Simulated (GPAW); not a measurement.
# Geometry or basis: what sets the conductance of a Pt chain with two P atoms in line, part 2 of 3

Aim: the conductance of a Pt chain with two P atoms in line after relaxation, and whether geometry, basis or functional moves it most.

GPAW 26.7.0; GPAW LCAO, PAW setups; relaxation of the junction within the symmetry of its start, lead ends held (the session's first sound run).

So far, transmission at the Fermi level (one spin): step 3 (GPAW, dzp) 2.06.

### 4. GPAW, szp: basis = "szp(dzp)"

Level of this step: GPAW LCAO, PAW setups; Landauer transmission from Green's functions with principal layers (ASE), zero bias (GPAW).

The second zeta is dropped, the polarisation orbitals stay.

The input, run.py:

```python
import json
import numpy as np
from ase import Atoms
from ase.transport.calculators import TransportCalculator
from gpaw import GPAW, FermiDirac
from gpaw.lcao.tools import get_lcao_hamiltonian
from scipy.linalg import eigh

# The junction with lead layers at both ends, along the third cell vector
device = Atoms(
    ['Pt', 'Pt', 'Pt', 'Pt', 'Pt', 'Pt', 'Pt', 'Pt', 'P', 'P', 'Pt', 'Pt', 'Pt', 'Pt', 'Pt', 'Pt', 'Pt', 'Pt'],
    positions=[
        [4.50000, 4.50000, 1.20000],
        [4.50000, 4.50000, 3.60000],
        [4.50000, 4.50000, 6.00000],
        [4.50000, 4.50000, 8.40000],
        [4.50000, 4.50000, 10.80000],
        [4.50000, 4.50000, 13.20000],
        [4.50000, 4.50000, 15.60000],
        [4.50000, 4.50000, 18.06455],
        [4.50000, 4.50000, 20.24954],
        [4.50000, 4.50000, 22.21426],
        [4.50000, 4.50000, 24.39925],
        [4.50000, 4.50000, 26.86380],
        [4.50000, 4.50000, 29.26380],
        [4.50000, 4.50000, 31.66380],
        [4.50000, 4.50000, 34.06380],
        [4.50000, 4.50000, 36.46380],
        [4.50000, 4.50000, 38.86380],
        [4.50000, 4.50000, 41.26380]],
    cell=[[9.0, 0.0, 0.0], [0.0, 9.0, 0.0], [0.0, 0.0, 42.4638]],
    pbc=True)

# One principal layer of the lead: the first 5 atoms of the device
lead = Atoms(
    ['Pt', 'Pt', 'Pt', 'Pt', 'Pt'],
    positions=[
        [4.50000, 4.50000, 1.20000],
        [4.50000, 4.50000, 3.60000],
        [4.50000, 4.50000, 6.00000],
        [4.50000, 4.50000, 8.40000],
        [4.50000, 4.50000, 10.80000]],
    cell=[[9.0, 0.0, 0.0], [0.0, 9.0, 0.0], [0.0, 0.0, 12.0]],
    pbc=True)

settings = dict(mode='lcao', basis='szp(dzp)', xc='PBE', h=0.2,
                occupations=FermiDirac(0.1), maxiter=250,
                mixer=dict(beta=0.1, nmaxold=8, weight=100.0),
                convergence=dict(density=0.0001))
energies = np.arange(-2, 2 + 1e-9, 0.025)
eta = 0.0001
n1, n2 = 1, 1
# k and -k transmit alike, so half of the mesh across the current serves
mesh = [(i, j) for i in range(n1) for j in range(n2) if (i, j) <= (-i % n1, -j % n2)]
weights = np.array([1 if (i, j) == (-i % n1, -j % n2) else 2 for i, j in mesh]) / (n1 * n2)


def ground_state(atoms, size, txt):
    atoms.calc = GPAW(kpts={'size': size, 'gamma': True}, symmetry={'tolerance': 1e-3}, txt=txt, **settings)
    atoms.get_potential_energy()
    return atoms.calc.get_fermi_level()


def blocks(atoms, fermi, points, nz, cells):
    """H - E_F S and S between cell 0 and the cells above it, at each point across the current."""
    kz = np.arange(nz) / nz
    calc = atoms.calc.fixed_density(kpts=[(*k, z) for k in points for z in kz], symmetry='off', txt=None)
    H, S = get_lcao_hamiltonian(calc)
    H = (H - fermi * S).reshape(len(H), len(points), nz, *S.shape[1:])
    S = S.reshape(H.shape[1:])
    phases = [np.exp(-2j * np.pi * kz * R) / nz for R in cells]
    return [(np.einsum('skzij,z->ksij', H, p), np.einsum('kzij,z->kij', S, p)) for p in phases]


def pair(a, b):
    return np.block([[a, b], [b.T.conj(), a]])


def count_channels(h, s, cells, nk=240):
    """Half the number of times that the lead's bands cross each energy, unfolded to its shortest repeat."""
    b = len(h) // cells
    bands = []
    for k in (np.arange(nk + 1) + 0.5) / nk:
        hk, sk = h[:b, :b].copy(), s[:b, :b].copy()
        for R in range(1, cells):
            phase, block = np.exp(2j * np.pi * k * R), slice(R * b, (R + 1) * b)
            hk += h[:b, block] * phase + (h[:b, block] * phase).T.conj()
            sk += s[:b, block] * phase + (s[:b, block] * phase).T.conj()
        w, u = eigh(sk)
        x = u[:, w > 1e-5] / w[w > 1e-5]**0.5  # drop near-dependent combinations
        bands.append(np.r_[eigh(x.T.conj() @ hk @ x, eigvals_only=True), [1e9] * (w <= 1e-5).sum()])
    below = np.array(bands)[:, :, None] < energies
    return (below[1:] != below[:-1]).sum((0, 1)) / 2


fermi_lead = ground_state(lead, (1, 1, 10), 'lead.txt')
fermi_device = ground_state(device, (1, 1, 2), 'device.txt')
T, channels, eigen, tail, misfit, shifts = [], [], [], 0.0, 0.0, []
for first in range(0, len(mesh), 342):
    points = [(i / n1, j / n2) for i, j in mesh[first:first + 342]]
    (H0k, S0k), (H1k, S1k), (H2k, _) = blocks(lead, fermi_lead, points, 5, range(3))
    [(Hk, Sk)] = blocks(device, fermi_device, points, 2, [0])
    tail = max(tail, abs(H2k).max())
    for H0, S0, H1, S1, H, S in zip(H0k, S0k, H1k, S1k, Hk, Sk):
        n = len(S0)
        # Shift the lead onto the potential of the device's first layer
        shift = ((H[:, 0, 0] - H0[:, 0, 0]) / S0[0, 0]).real.mean()
        shifts.append(shift)
        misfit = max(misfit, abs(H[:, :n, :n] - H0 - shift * S0).max())
        Tk, Ck, Ek = [], [], []
        for s in range(len(H)):
            t = s % len(H0)  # a lead without moments serves both spins
            h1, s1 = pair(H0[t] + shift * S0, H1[t] + shift * S1), pair(S0, S1)
            leads = dict(h1=h1, s1=s1, energies=energies, eta=eta, eta1=eta, eta2=eta)
            calc = TransportCalculator(h=H[s], s=S, eigenchannels=3, **leads)
            Tk.append(calc.get_transmission())
            Ek.append(np.sort(calc.eigenchannels_ne, axis=0)[::-1])
            Ck.append(count_channels(h1, s1, 10))
        T.append(Tk)
        channels.append(Ck)
        eigen.append(Ek)
T, channels = np.array(T), np.array(channels)
mean, open_channels = np.einsum('kse,k->se', T, weights), np.einsum('kse,k->se', channels, weights)

print(f'basis functions: device {len(S)}, principal layer {n}')
print(f'Fermi level: lead {fermi_lead:.4f} eV, device {fermi_device:.4f} eV; lead shifted by {np.mean(shifts):.4f} eV')
print(f'largest coupling past the next layer {tail:.2e} eV, largest misfit of the first layer {misfit:.3f} eV')
print('  E-E_F (eV)   ' + 'T (one spin)  channels')
for e, t, c in zip(energies, mean.T, open_channels.T):
    print(f'{e:10.3f}  ', *[f'{x:11.4e}' for x in t], *[f'{x:9.4f}' for x in c])

kT = 8.617333e-5 * 300
fine = np.linspace(energies[0], energies[-1], 4001)
both = np.exp(np.interp(fine, energies, np.log(np.maximum(mean.sum(0) * 2 / len(mean), 1e-30))))
fermi = lambda mu: 1 / (1 + np.exp(np.clip((fine - mu) / kT, -200, 200)))
slope = fermi(0) * (1 - fermi(0)) / kT
G = np.trapezoid(both * slope, fine) / 2
seebeck = -np.trapezoid(both * slope * fine, fine) / (2 * G * 300) * 1e6
print(f'conductance at 300 K: {G:.5g} G0 a cell; thermopower {seebeck:.4g} uV/K')
bias = [0.1, 0.2, 0.5, 1.0, 1.5, 2.0]
current = [38.74 * np.trapezoid(both * (fermi(V / 2) - fermi(-V / 2)), fine) for V in bias]
for V, I in zip(bias, current):
    print(f'current from the zero-bias T(E) at {V} V: {I:.5g} uA')
zero = abs(energies).argmin()
json.dump(dict(energies=energies.tolist(), T=mean.tolist(), channels=open_channels.tolist(), G=G, seebeck=seebeck,
               bias=bias, current=current, tail=tail, misfit=misfit, shift=np.mean(shifts), n_device=len(S), n_lead=n,
               fermi=[fermi_lead, fermi_device], energy=device.get_potential_energy(),
               moments=device.get_magnetic_moments().tolist(), mesh=mesh, weights=weights.tolist(),
               T_k=T[:, :, zero].tolist(), eigen=np.array(eigen[0]).tolist()), open('result.json', 'w'))
```

The run is started by

```console
$ OMP_NUM_THREADS=1 OPENBLAS_NUM_THREADS=1 python run.py
```

The program printed:

```text
basis functions: device 258, principal layer 75
Fermi level: lead -4.6629 eV, device -4.6663 eV; lead shifted by -0.0055 eV
largest coupling past the next layer 8.13e-06 eV, largest misfit of the first layer 0.106 eV
  E-E_F (eV)   T (one spin)  [channel counts left out]
    -2.000    1.9093e+00
    -1.975    1.9161e+00
    -1.950    1.9246e+00
    -1.925    1.9350e+00
    -1.900    1.9474e+00
    -1.875    1.9617e+00
    -1.850    1.9781e+00
    -1.825    1.9966e+00
    -1.800    2.0172e+00
    -1.775    2.0399e+00
    -1.750    2.0646e+00
    -1.725    2.0914e+00
    -1.700    2.1201e+00
    -1.675    2.1506e+00
    -1.650    2.1827e+00
    -1.625    2.2161e+00
[...]
1.825    4.1869e-01
     1.850    4.2110e-01
     1.875    4.2346e-01
     1.900    4.2579e-01
     1.925    4.2808e-01
     1.950    4.3032e-01
     1.975    4.3252e-01
     2.000    4.3469e-01
conductance at 300 K: 2.0228 G0 a cell; thermopower 3 uV/K
current from the zero-bias T(E) at 0.1 V: 15.647 uA
current from the zero-bias T(E) at 0.2 V: 31.142 uA
current from the zero-bias T(E) at 0.5 V: 75.397 uA
current from the zero-bias T(E) at 1.0 V: 138.2 uA
current from the zero-bias T(E) at 1.5 V: 192.5 uA
current from the zero-bias T(E) at 2.0 V: 248.69 uA
```

The job ended after 2.9 min (1 thread of Intel Xeon Platinum 8488C (Sapphire Rapids), shared host; peak memory 1.5 GiB).

This step gave:

| Item | Value |
| --- | --- |
| conductance | 2.023 G₀ |
| thermopower | 3.000 μV/K |
| largest coupling past the next principal layer | 8.13e-6 eV |
| largest misfit of the first principal layer | 0.1058 eV |
| shift that aligns the lead | -0.005496 eV |
| basis functions of the junction | 258 |
| basis functions of a principal layer | 75 |
| transmission at the Fermi level (one spin) | 2.032 |

One spin. Table of transmission, zone mean by energy, zero at the Fermi level:

energy (eV), transmission, zone mean and a bar from the least value:
```
   -2.000       1.91 ####################
   -1.900       1.95 #####################
   -1.800       2.02 #####################
   -1.700       2.12 #######################
   -1.600       2.25 ########################
   -1.500       2.39 ##########################
   -1.400       2.53 ############################
   -1.300       2.64 #############################
   -1.200       2.70 ##############################
   -1.125       2.71 ##############################
   -1.100       2.71 ##############################
   -1.000       2.69 ##############################
   -0.900       2.62 #############################
   -0.800       2.52 ############################
   -0.700       2.40 ##########################
   -0.600       2.29 #########################
   -0.500       2.20 ########################
   -0.400       2.14 #######################
   -0.300       2.11 #######################
   -0.200       2.09 ######################
   -0.100       2.08 ######################
    0.000       2.03 ######################
    0.100       1.91 ####################
    0.200       1.67 #################
    0.300       1.31 #############
    0.400       1.01 #########
    0.500       0.76 ######
    0.600       0.53 ###
    0.700       0.30 
    0.800       0.31 
    0.900       0.31 
    1.000       0.33 
    1.100       0.34 
    1.200       0.35 #
    1.300       0.36 #
    1.400       0.37 #
    1.500       0.38 #
    1.600       0.40 #
    1.700       0.41 #
    1.800       0.42 #
    1.900       0.43 ##
    2.000       0.43 ##
```

Not self-consistent under bias; the bias window is split evenly. The current through one cell, from the zero-bias transmission by bias:

```
bias (V)  current through one cell, from the zero-bias transmission (μA)
   0.100                                                            15.6
   0.200                                                            31.1
   0.500                                                            75.4
   1.000                                                             138
   1.500                                                             192
   2.000                                                             249
```

The transmission of the three most open eigenchannels by energy, zero at the Fermi level:

```
energy (eV)  channel 1  channel 2  channel 3
     -2.000      0.637      0.637      0.636
     -1.900      0.661      0.643      0.643
     -1.800      0.685      0.666      0.666
     -1.700      0.708      0.706      0.706
     -1.600      0.761      0.761      0.728
     -1.500      0.824      0.824      0.746
     -1.400      0.884      0.884      0.763
     -1.300      0.933      0.933      0.775
     -1.200      0.968      0.968      0.766
     -1.100      0.988      0.988      0.734
     -1.000      0.998      0.998      0.692
     -0.900      0.996      0.996      0.632
     -0.800      0.983      0.983      0.554
     -0.700      0.957      0.957      0.483
     -0.600      0.922      0.922      0.443
     -0.500      0.884      0.884      0.432
     -0.400      0.851      0.851      0.439
     -0.300      0.825      0.825      0.458
     -0.200      0.806      0.806      0.481
     -0.100      0.786      0.786      0.505
      0.000      0.753      0.753      0.526
      0.100      0.694      0.694      0.520
      0.200      0.601      0.601      0.467
      0.300      0.480      0.480      0.349
      0.400      0.351      0.351      0.305
      0.500      0.295      0.231      0.231
      0.600      0.294      0.116      0.116
      0.700      0.298     5.2e-9     5.2e-9
      0.800      0.306    8.3e-11    1.3e-11
      0.900      0.315    8.2e-11          0
      1.000      0.325    8.2e-11          0
      1.100      0.337    8.2e-11          0
      1.200      0.348    8.2e-11          0
      1.300      0.360    8.1e-11          0
      1.400      0.372    8.1e-11          0
      1.500      0.384    8.0e-11          0
      1.600      0.395    8.0e-11          0
      1.700      0.406    7.9e-11          0
      1.800      0.416    7.8e-11          0
      1.900      0.426    7.7e-11          0
      2.000      0.435    7.6e-11          0
```

The conductance, 2.02 G₀, lies 1.6 % below that of the dzp run.

### 5. GPAW, sz: basis = "sz(dzp)"

The minimal basis is the cheapest rung: no second zeta and no polarisation.

run.py: that of step 4 with these lines changed.

```diff
@@ -45,3 +45,3 @@
 
-settings = dict(mode='lcao', basis='szp(dzp)', xc='PBE', h=0.2,
+settings = dict(mode='lcao', basis='sz(dzp)', xc='PBE', h=0.2,
                 occupations=FermiDirac(0.1), maxiter=250,
```

The program printed:

```text
basis functions: device 200, principal layer 60
Fermi level: lead -4.6766 eV, device -4.6504 eV; lead shifted by -0.0030 eV
largest coupling past the next layer 8.11e-06 eV, largest misfit of the first layer 0.048 eV
  E-E_F (eV)   T (one spin)  [channel counts left out]
    -2.000    2.3219e+00
    -1.975    2.3270e+00
    -1.950    2.3335e+00
[...]
1.975    4.7536e-01
     2.000    4.7706e-01
conductance at 300 K: 2.2531 G0 a cell; thermopower 1.725 uV/K
current from the zero-bias T(E) at 0.1 V: 17.434 uA
current from the zero-bias T(E) at 0.2 V: 34.732 uA
current from the zero-bias T(E) at 0.5 V: 84.589 uA
current from the zero-bias T(E) at 1.0 V: 156.09 uA
current from the zero-bias T(E) at 1.5 V: 212.97 uA
current from the zero-bias T(E) at 2.0 V: 268.73 uA
```

Wall time 2.5 min (1 thread); peak memory 1.4 GiB.

Numbers from this step:

- conductance: 2.253 G₀
- thermopower: 1.725 μV/K
- largest coupling past the next principal layer: 8.11e-6 eV
- largest misfit of the first principal layer: 0.04830 eV
- shift that aligns the lead: -0.003042 eV
- basis functions of the junction: 200
- basis functions of a principal layer: 60
- transmission at the Fermi level (one spin): 2.261

The conductance, 2.25 G₀, lies 10 % above that of the dzp run.

### 6. LDA in the dzp basis: xc = "LDA"

Back in the dzp basis, the functional changes from PBE to LDA, to set the spread between functionals beside that between bases.

run.py: that of step 5 with these lines changed.

```diff
@@ -45,3 +45,3 @@
 
-settings = dict(mode='lcao', basis='sz(dzp)', xc='PBE', h=0.2,
+settings = dict(mode='lcao', basis='dzp', xc='LDA', h=0.2,
                 occupations=FermiDirac(0.1), maxiter=250,
```

The program printed:

```text
basis functions: device 458, principal layer 135
Fermi level: lead -4.8574 eV, device -4.8225 eV; lead shifted by -0.0086 eV
largest coupling past the next layer 8.32e-06 eV, largest misfit of the first layer 0.093 eV
  E-E_F (eV)   T (one spin)  [channel counts left out]
    -2.000    1.9319e+00
    -1.975    1.9342e+00
    -1.950    1.9377e+00
[...]
1.975    4.2641e-01
     2.000    4.2783e-01
conductance at 300 K: 2.0667 G0 a cell; thermopower 2.993 uV/K
current from the zero-bias T(E) at 0.1 V: 15.992 uA
current from the zero-bias T(E) at 0.2 V: 31.856 uA
current from the zero-bias T(E) at 0.5 V: 77.515 uA
current from the zero-bias T(E) at 1.0 V: 143.61 uA
current from the zero-bias T(E) at 1.5 V: 200.97 uA
current from the zero-bias T(E) at 2.0 V: 257.2 uA
```

Run time: 4.2 min. Hardware: 1 thread; peak memory 1.6 GiB.

This step gave:

```yaml
conductance: 2.067 G₀
thermopower: 2.993 μV/K
largest_coupling_past_the_next_principal_layer: 8.32e-6 eV
largest_misfit_of_the_first_principal_layer: 0.09252 eV
shift_that_aligns_the_lead: -0.008615 eV
basis_functions_of_the_junction: 458
basis_functions_of_a_principal_layer: 135
transmission_at_the_fermi_level_one_spin: 2.074
```

The conductance, 2.07 G₀, lies 0.5 % above that of the dzp run.

### 7. Without the relaxation: geometry = "as built"

The dzp basis with PBE on the structure as first built shows what the relaxation was worth.

run.py: that of step 6 with these lines changed.

```diff
@@ -19,6 +19,6 @@
         [4.50000, 4.50000, 15.60000],
-        [4.50000, 4.50000, 18.06455],
-        [4.50000, 4.50000, 20.24954],
-        [4.50000, 4.50000, 22.21426],
-        [4.50000, 4.50000, 24.39925],
+        [4.50000, 4.50000, 18.00000],
+        [4.50000, 4.50000, 20.21190],
+        [4.50000, 4.50000, 22.25190],
+        [4.50000, 4.50000, 24.46380],
         [4.50000, 4.50000, 26.86380],
@@ -45,3 +45,3 @@
 
-settings = dict(mode='lcao', basis='dzp', xc='LDA', h=0.2,
+settings = dict(mode='lcao', basis='dzp', xc='PBE', h=0.2,
                 occupations=FermiDirac(0.1), maxiter=250,
```

The program printed:

```text
basis functions: device 458, principal layer 135
Fermi level: lead -4.5367 eV, device -4.5102 eV; lead shifted by -0.0078 eV
largest coupling past the next layer 8.09e-06 eV, largest misfit of the first layer 0.085 eV
  E-E_F (eV)   T (one spin)  [channel counts left out]
    -2.000    1.9810e+00
    -1.975    2.0022e+00
    -1.950    2.0234e+00
[...]
1.975    5.0425e-01
     2.000    5.0686e-01
conductance at 300 K: 2.335 G0 a cell; thermopower 1.545 uV/K
current from the zero-bias T(E) at 0.1 V: 18.073 uA
current from the zero-bias T(E) at 0.2 V: 36.031 uA
current from the zero-bias T(E) at 0.5 V: 88.075 uA
current from the zero-bias T(E) at 1.0 V: 163.63 uA
current from the zero-bias T(E) at 1.5 V: 225.08 uA
current from the zero-bias T(E) at 2.0 V: 280.16 uA
```

Wall time 5.7 min (1 thread); peak memory 1.6 GiB.

Numbers from this step:

```yaml
conductance: 2.335 G₀
thermopower: 1.545 μV/K
largest_coupling_past_the_next_principal_layer: 8.09e-6 eV
largest_misfit_of_the_first_principal_layer: 0.08488 eV
shift_that_aligns_the_lead: -0.007808 eV
transmission_at_the_fermi_level_one_spin: 2.342
```

One spin. Transmission, zone mean against energy, zero at the Fermi level:

energy (eV), transmission, zone mean and a bar from the least value:
```
   -2.000       1.98 ######################
   -1.900       2.07 #######################
   -1.800       2.16 #########################
   -1.700       2.26 ##########################
   -1.600       2.38 ############################
   -1.500       2.47 #############################
   -1.400       2.54 ##############################
   -1.300       2.56 ##############################
   -1.225       2.56 ##############################
   -1.200       2.56 ##############################
   -1.100       2.55 ##############################
   -1.000       2.52 #############################
   -0.900       2.47 #############################
   -0.800       2.44 ############################
   -0.700       2.41 ############################
   -0.600       2.39 ############################
   -0.500       2.37 ###########################
   -0.400       2.36 ###########################
   -0.300       2.36 ###########################
   -0.200       2.37 ###########################
   -0.100       2.36 ###########################
    0.000       2.34 ###########################
    0.100       2.26 ##########################
    0.200       2.08 #######################
    0.300       1.76 ###################
    0.400       1.45 ###############
    0.500       1.17 ###########
    0.600       0.88 #######
    0.700       0.49 ##
    0.800       0.36 
    0.900       0.37 
    1.000       0.38 
    1.100       0.40 
    1.200       0.41 #
    1.300       0.42 #
    1.400       0.44 #
    1.500       0.45 #
    1.600       0.46 #
    1.700       0.47 ##
    1.800       0.48 ##
    1.900       0.50 ##
    2.000       0.51 ##
```

The conductance, 2.33 G₀, lies 14 % above that of the dzp run.

### 8. The ladder

Times are for 1 thread of Intel Xeon Platinum 8488C (Sapphire Rapids), shared host. Results by setting:

```
no.      run  conductance (G₀)     time  memory (GiB)
  1      dzp             2.056  5.7 min           1.6
  2      szp             2.023  2.9 min           1.5
  3       sz             2.253  2.5 min           1.4
  4  dzp LDA             2.067  4.2 min           1.6
  5  asbuilt             2.335  5.7 min           1.6
```

(Continued in part 3 of 3.)

[Logs are printed without paths, hosts, clocks, repeated set-up lines and the standing remarks that a program may print on its own settings, such as how far it seeks lower states.]

[Hosts, paths, dates, database ids (printed as entryN), source tags and the programs' standing remarks are cut or masked in the printed files.]
